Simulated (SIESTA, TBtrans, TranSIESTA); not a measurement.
# Green-function transport: 3 layers of Pt in Fe(100), on the host's in-plane sites, part 4 of 4

Aim: the magnetoresistance of 3 layers of Pt in Fe(100), on the host's in-plane sites. The current runs along the third cell vector; the first and last atoms are layers of the leads.

SIESTA 5.4.2, TranSIESTA 5.4.2 and TBtrans 5.4.2; LDA, numerical atomic orbitals (SZP), PseudoDojo norm-conserving files converted to PSML; Green functions with half-infinite leads (the session's first sound run).

So far, conductance (G₀): step 4 (transmission at zero bias, case parallel) 0.592.

## 6. The junction at zero bias, case antiparallel

This step: LDA, numerical atomic orbitals (SZP), PseudoDojo norm-conserving files converted to PSML; open system by non-equilibrium Green functions (TranSIESTA 5.4.2).

System of this step: 3 layers of Pt in Fe(100), on the host's in-plane sites, antiparallel. The cell holds 20 atoms: 17 Fe and 3 Pt. Cell: a = 2.830 Å, b = 2.830 Å, c = 29.914 Å, α = 90.0°, β = 90.0°, γ = 90.0°. Regions: left electrode layer, 6 atoms (6 Fe); scattering region, 8 atoms (5 Fe and 3 Pt); right electrode layer, 6 atoms (6 Fe). The structure's axis is c.

Changed here: antiparallel.

File DEV.fdf:

```
SystemLabel DEV
NumberOfAtoms 20
NumberOfSpecies 2
%block ChemicalSpeciesLabel
  1 26 Fe
  2 78 Pt
%endblock ChemicalSpeciesLabel
LatticeConstant 1.0 Ang
%block LatticeVectors
  2.830000 0.000000 0.000000
  0.000000 2.830000 0.000000
  0.000000 0.000000 29.914491
%endblock LatticeVectors
AtomicCoordinatesFormat Ang
%block AtomicCoordinatesAndAtomicSpecies
  0.000000 0.000000 0.707500 1
  1.415000 1.415000 2.122500 1
  0.000000 0.000000 3.537500 1
  1.415000 1.415000 4.952500 1
  0.000000 0.000000 6.367500 1
  1.415000 1.415000 7.782500 1
  0.000000 0.000000 9.197500 1
  1.415000 1.415000 10.612500 1
  0.000000 0.000000 12.296582 2
  1.415000 1.415000 14.249746 2
  0.000000 0.000000 16.202909 2
  1.415000 1.415000 17.886991 1
  0.000000 0.000000 19.301991 1
  1.415000 1.415000 20.716991 1
  0.000000 0.000000 22.131991 1
  1.415000 1.415000 23.546991 1
  0.000000 0.000000 24.961991 1
  1.415000 1.415000 26.376991 1
  0.000000 0.000000 27.791991 1
  1.415000 1.415000 29.206991 1
%endblock AtomicCoordinatesAndAtomicSpecies
%block DM.InitSpin
  1 2.50
  2 2.50
  3 2.50
  4 2.50
  5 2.50
  6 2.50
  7 2.50
  8 2.50
  12 -2.50
  13 -2.50
  14 -2.50
  15 -2.50
  16 -2.50
  17 -2.50
  18 -2.50
  19 -2.50
  20 -2.50
%endblock DM.InitSpin
XC.Functional LDA
XC.Authors PW92
PAO.BasisSize SZP
PAO.EnergyShift 0.01 Ry
PAO.SplitNorm 0.15
Mesh.Cutoff 300 Ry
ElectronicTemperature 300 K
Spin polarized
MaxSCFIterations 200
SCF.MustConverge true
SCF.DM.Tolerance 0.002
SCF.H.Tolerance 0.03 eV
TS.SCF.DM.Tolerance 0.0001
TS.SCF.H.Tolerance 2.205e-04 Ry
SCF.Mixer.Method Pulay
SCF.Mixer.Weight 0.05
SCF.Mixer.History 10
WriteMullikenPop 1
%block kgrid.MonkhorstPack
  10 0 0 0.0
  0 10 0 0.0
  0 0 2 0.0
%endblock kgrid.MonkhorstPack
%block TS.Elecs
  Left
  Right
%endblock TS.Elecs
%block TS.Elec.Left
  HS ELEC.TSHS
  DM-init bulk
  chemical-potential Left
  semi-inf-direction -A3
  electrode-position 1
  bulk true
  Eta 0.0001 eV
  Out-of-core true
  tbt.Out-of-core false
%endblock TS.Elec.Left
%block TS.Elec.Right
  HS ELECR.TSHS
  DM-init bulk
  chemical-potential Right
  semi-inf-direction +A3
  electrode-position end -1
  bulk true
  Eta 0.0001 eV
  Out-of-core true
  tbt.Out-of-core false
%endblock TS.Elec.Right
%block TS.ChemPots
  Left
  Right
%endblock TS.ChemPots
%block TS.ChemPot.Left
  mu V/2
  contour.eq
    begin
      C-Left
      T-Left
    end
%endblock TS.ChemPot.Left
%block TS.Contour.C-Left
  part circle
  from -120.0 eV + V/2 to -10 kT + V/2
  points 40
  method g-legendre
%endblock TS.Contour.C-Left
%block TS.Contour.T-Left
  part tail
  from prev to inf
  points 10
  method g-fermi
%endblock TS.Contour.T-Left
%block TS.ChemPot.Right
  mu -V/2
  contour.eq
    begin
      C-Right
      T-Right
    end
%endblock TS.ChemPot.Right
%block TS.Contour.C-Right
  part circle
  from -120.0 eV - V/2 to -10 kT - V/2
  points 40
  method g-legendre
%endblock TS.Contour.C-Right
%block TS.Contour.T-Right
  part tail
  from prev to inf
  points 10
  method g-fermi
%endblock TS.Contour.T-Right
TS.Elecs.Neglect.Principal true
TS.Contours.Eq.Pole 2.5 eV
%block TS.Contours.nEq
  neq
%endblock TS.Contours.nEq
%block TS.Contour.nEq.neq
  part line
  from -|V|/2 - 5 kT to |V|/2 + 5 kT
  delta 0.02 eV
  method mid-rule
%endblock TS.Contour.nEq.neq
Diag.ParallelOverK true
SaveElectrostaticPotential true
DM.UseSaveDM true
SolutionMethod transiesta
TS.Voltage 0 eV
TS.SCF.dQ.Converge false
TS.Contours.nEq.Eta 0.005 eV
```

The run is started by

```
$ OMP_NUM_THREADS=1 mpirun -n 4 siesta DEV.fdf > antiparallel.scf0.out
```

Log:

```text
[...]
initatomlists: Number of atoms, orbitals, and projectors:     20   260   402
siesta: k-grid: Number of k-points = 116
ts: Voltage                                         =    0.0000 Volts
Attempting to read DM, EDM from TSDE file... Failed...
Attempting to read DM from file... Failed...
InitMesh: MESH = 30 x 30 x 320 = 288000
[...]
iscf     Eharris(eV)        E_KS(eV)     FreeEng(eV)     dDmax    Ef(eV) dHmax(eV)
[...]
ts-scf:   26   -85035.877757   -85035.863177   -85035.863177  0.000184 -4.305073  0.004475
[...]
ts-scf:   28   -85035.861642   -85035.861371   -85035.861371  0.000083 -4.305073  0.005814
ts-q:   133.522    95.533     0.487    95.533     0.474  0.156E-01 -0.208E+01
ts-scf:   29   -85035.854805   -85035.858110   -85035.858110  0.000035 -4.305073  0.001166
[...]
SCF Convergence by DM+H criterion
max |DM_out - DM_in|         :     0.0000352999
max |H_out - H_in|      (eV) :     0.0011662312
     Q(TS) - Q(dev)          :     0.0156423906
SCF cycle converged after 29 iterations
Total charge                  [Q]  :    161.96767    164.04797    326.01564
Excess charge                [dQ]  :  1.56424E-02
siesta:         Total =  -68576.308333
siesta:         Fermi =      -4.305073
Job completed
```

Run time: 8.7 min. Hardware: 4 MPI ranks of Arm Neoverse V1, shared host; peak memory 0.93 GiB.

This step gave:

* orbitals: 260
* excess charge of the open region: 0.0156 e

Mulliken moment by atom:

```csv
atom,Mulliken moment (μB)
Fe1,2.11
Fe2,2.11
Fe3,2.11
Fe4,2.11
Fe5,2.11
Fe6,2.13
Fe7,2.38
Fe8,2.84
Pt9,0.25
Pt10,0.00
Pt11,-0.24
Fe12,-2.83
Fe13,-2.30
Fe14,-2.18
Fe15,-2.12
Fe16,-2.11
Fe17,-2.11
Fe18,-2.11
Fe19,-2.11
Fe20,-2.11
```

The open region is not held to a fixed charge; it ends 0.016 electron over neutrality, which is small.

## 7. Transmission at zero bias, case antiparallel

This step: LDA, numerical atomic orbitals (SZP), PseudoDojo norm-conserving files converted to PSML; open system by non-equilibrium Green functions (TBtrans 5.4.2).

File TBT.fdf:

```
TS.Voltage 0 eV
%block TBT.k
  18 0 0 0.0
  0 18 0 0.0
  0 0 1 0.0
%endblock TBT.k
%block TBT.Contour.line
  from -1.02 eV to 1.02 eV
  delta 0.04 eV
  method mid-rule
%endblock TBT.Contour.line
TBT.T.Bulk true
TBT.DOS.Gf true
TBT.T.Eig 0
TBT.Elecs.Eta 0.0001 eV
%include DEV.fdf
```

The run is started by

```
$ OMP_NUM_THREADS=1 mpirun -n 4 tbtrans TBT.fdf > antiparallel.tbt0.out
```

Log:

```text
[set-up: chosen lines alone; mixer, timer, moment and ruler lines and repeats of a warning are left out throughout]
                           *  WELCOME TO TBtrans  *
reinit: Reading from file TBT.fdf
reinit: System Label: DEV
tbt: Number of transport k-points = 164
tbt: Electronic temperature (reference)             =  300.0000 K
tbt: No applied bias
tbt:           >> Electrodes <<
tbt: >> Left
tbt:   Chemical shift                               =    0.000000 eV
tbt:   Electronic temperature                       =  300.000000 K
[...]
Left principal cell is perfect!
 Right principal cell is perfect!
Region (8): [A]-device
  [ 7 -- 14 ]
  [ 1 -- 6 ]
  [ 7 -- 10 ]
  [ 15 -- 20 ]
  [ 11 -- 14 ]
Region (2): [TRI] device region
tbt: [memory] sum of electrode and sparse: 6.152 MB
tbt: Estimated file size of DEV.TBT_UP.nc: 8.401 MB
[...]
Currents (ensure entire Fermi function window):
Left -> Right, V [V] / I [A]:  0.00000     V /  0.00000     A
Left -> Right, V [V] / P [W]:  0.00000     V /  0.00000     W
[...]
tbt: Estimated file size of DEV.TBT_DN.nc: 8.401 MB
[...]
Currents (ensure entire Fermi function window):
Left -> Right, V [V] / I [A]:  0.00000     V /  0.00000     A
Left -> Right, V [V] / P [W]:  0.00000     V /  0.00000     W
```

It took 3.5 min on 4 MPI ranks; peak memory 0.26 GiB.

This step gave:

```
transmission of spin up   : 0.1386
transmission of spin down : 0.1388
conductance               : 0.1526 G₀
conductance per area      : 1.48e14 S/m²
```

Each spin. Transmission against energy, zero at the Fermi level:

```csv
energy (eV),up,down
-1.000,0.357,0.357
-0.920,0.384,0.376
-0.880,0.438,0.423
-0.800,0.466,0.438
-0.720,0.487,0.483
-0.640,0.494,0.487
-0.600,0.474,0.478
-0.520,0.414,0.418
-0.440,0.356,0.351
-0.360,0.306,0.300
-0.320,0.285,0.280
-0.240,0.247,0.244
-0.160,0.176,0.174
-0.120,0.158,0.156
-0.040,0.145,0.145
0.000,0.139,0.139
0.040,0.158,0.159
0.120,0.213,0.214
0.160,0.199,0.200
0.240,0.169,0.170
0.320,0.177,0.180
0.360,0.199,0.199
0.440,0.203,0.203
0.520,0.222,0.222
0.600,0.294,0.291
0.640,0.304,0.301
0.720,0.408,0.409
0.800,0.431,0.434
0.880,0.468,0.467
0.920,0.477,0.478
1.000,0.472,0.475
```

The conductance is 0.153 G0, 0.26 times that of the case parallel. That is a thermal mean; T at the Fermi level itself gives 0.139 G0, and T(E) is not smooth near it. Per area that is a resistance of 0.00677 Ω µm².

## 8. Magnetoresistance

This step: magnetoresistance from the two alignments (SIESTA post-processed).

The two alignments give the magnetoresistance, (G parallel − G antiparallel) / G antiparallel.

This step gave:

| Quantity | Value |
| --- | --- |
| conductance, parallel | 0.5921 G₀ |
| conductance, antiparallel | 0.1526 G₀ |
| magnetoresistance | 288.0 % |

## 9. Results

```yaml
conductance_parallel: 0.592 G₀
conductance_antiparallel: 0.153 G₀
magnetoresistance: 288 %
```

In words: Turning one lead's moments takes the conductance from 0.592 to 0.153 G0, a magnetoresistance of (0.5921 − 0.1526) / 0.1526 = 288 %. In the case parallel the junction passes 42 % of what the lead's channels allow. Its spin polarisation (up − down)/(up + down) at the Fermi level is 79 %, and it runs from 68 to 81 % within 0.08 eV. The geometry stands as built, unrelaxed; at zero bias the first case bears forces up to 0.53 eV/Å on atoms away from the electrode layers. In the case antiparallel T(E), summed over spins, doesn't run one way near the Fermi level; it lies from 0.28 to 0.39 within 0.08 eV. The transverse mesh and the energy step were not refined, so the conductance is not shown to be converged. TranSIESTA warns that the electrodes have fewer than the 20 k-points along the current that it recommends. The film keeps the host's in-plane lattice and layer stacking, a strained phase that need not be stable. On a (100) face fcc and bcc stackings are joined by the ratio c/a, 1 for bcc and 1.41 for fcc; the thickest film has 1.38. Moments are collinear throughout. Spin-orbit coupling is left out. Of the session's 8 records, 1 is not shown: repeated electrode runs and relaxations, cycles of the same form as earlier ones, some side tests of settings, or summaries that rest on unsound runs.

[Logs are printed without paths, hosts, clocks, repeated set-up lines and the standing remarks that a program may print on its own settings, such as how far it seeks lower states.]

[Hosts, paths, dates, database ids (printed as entryN), source tags and the programs' standing remarks are cut or masked in the printed files.]

[The hand estimate by Mott's formula is printed only where it lies within 25 % of the full integral.]
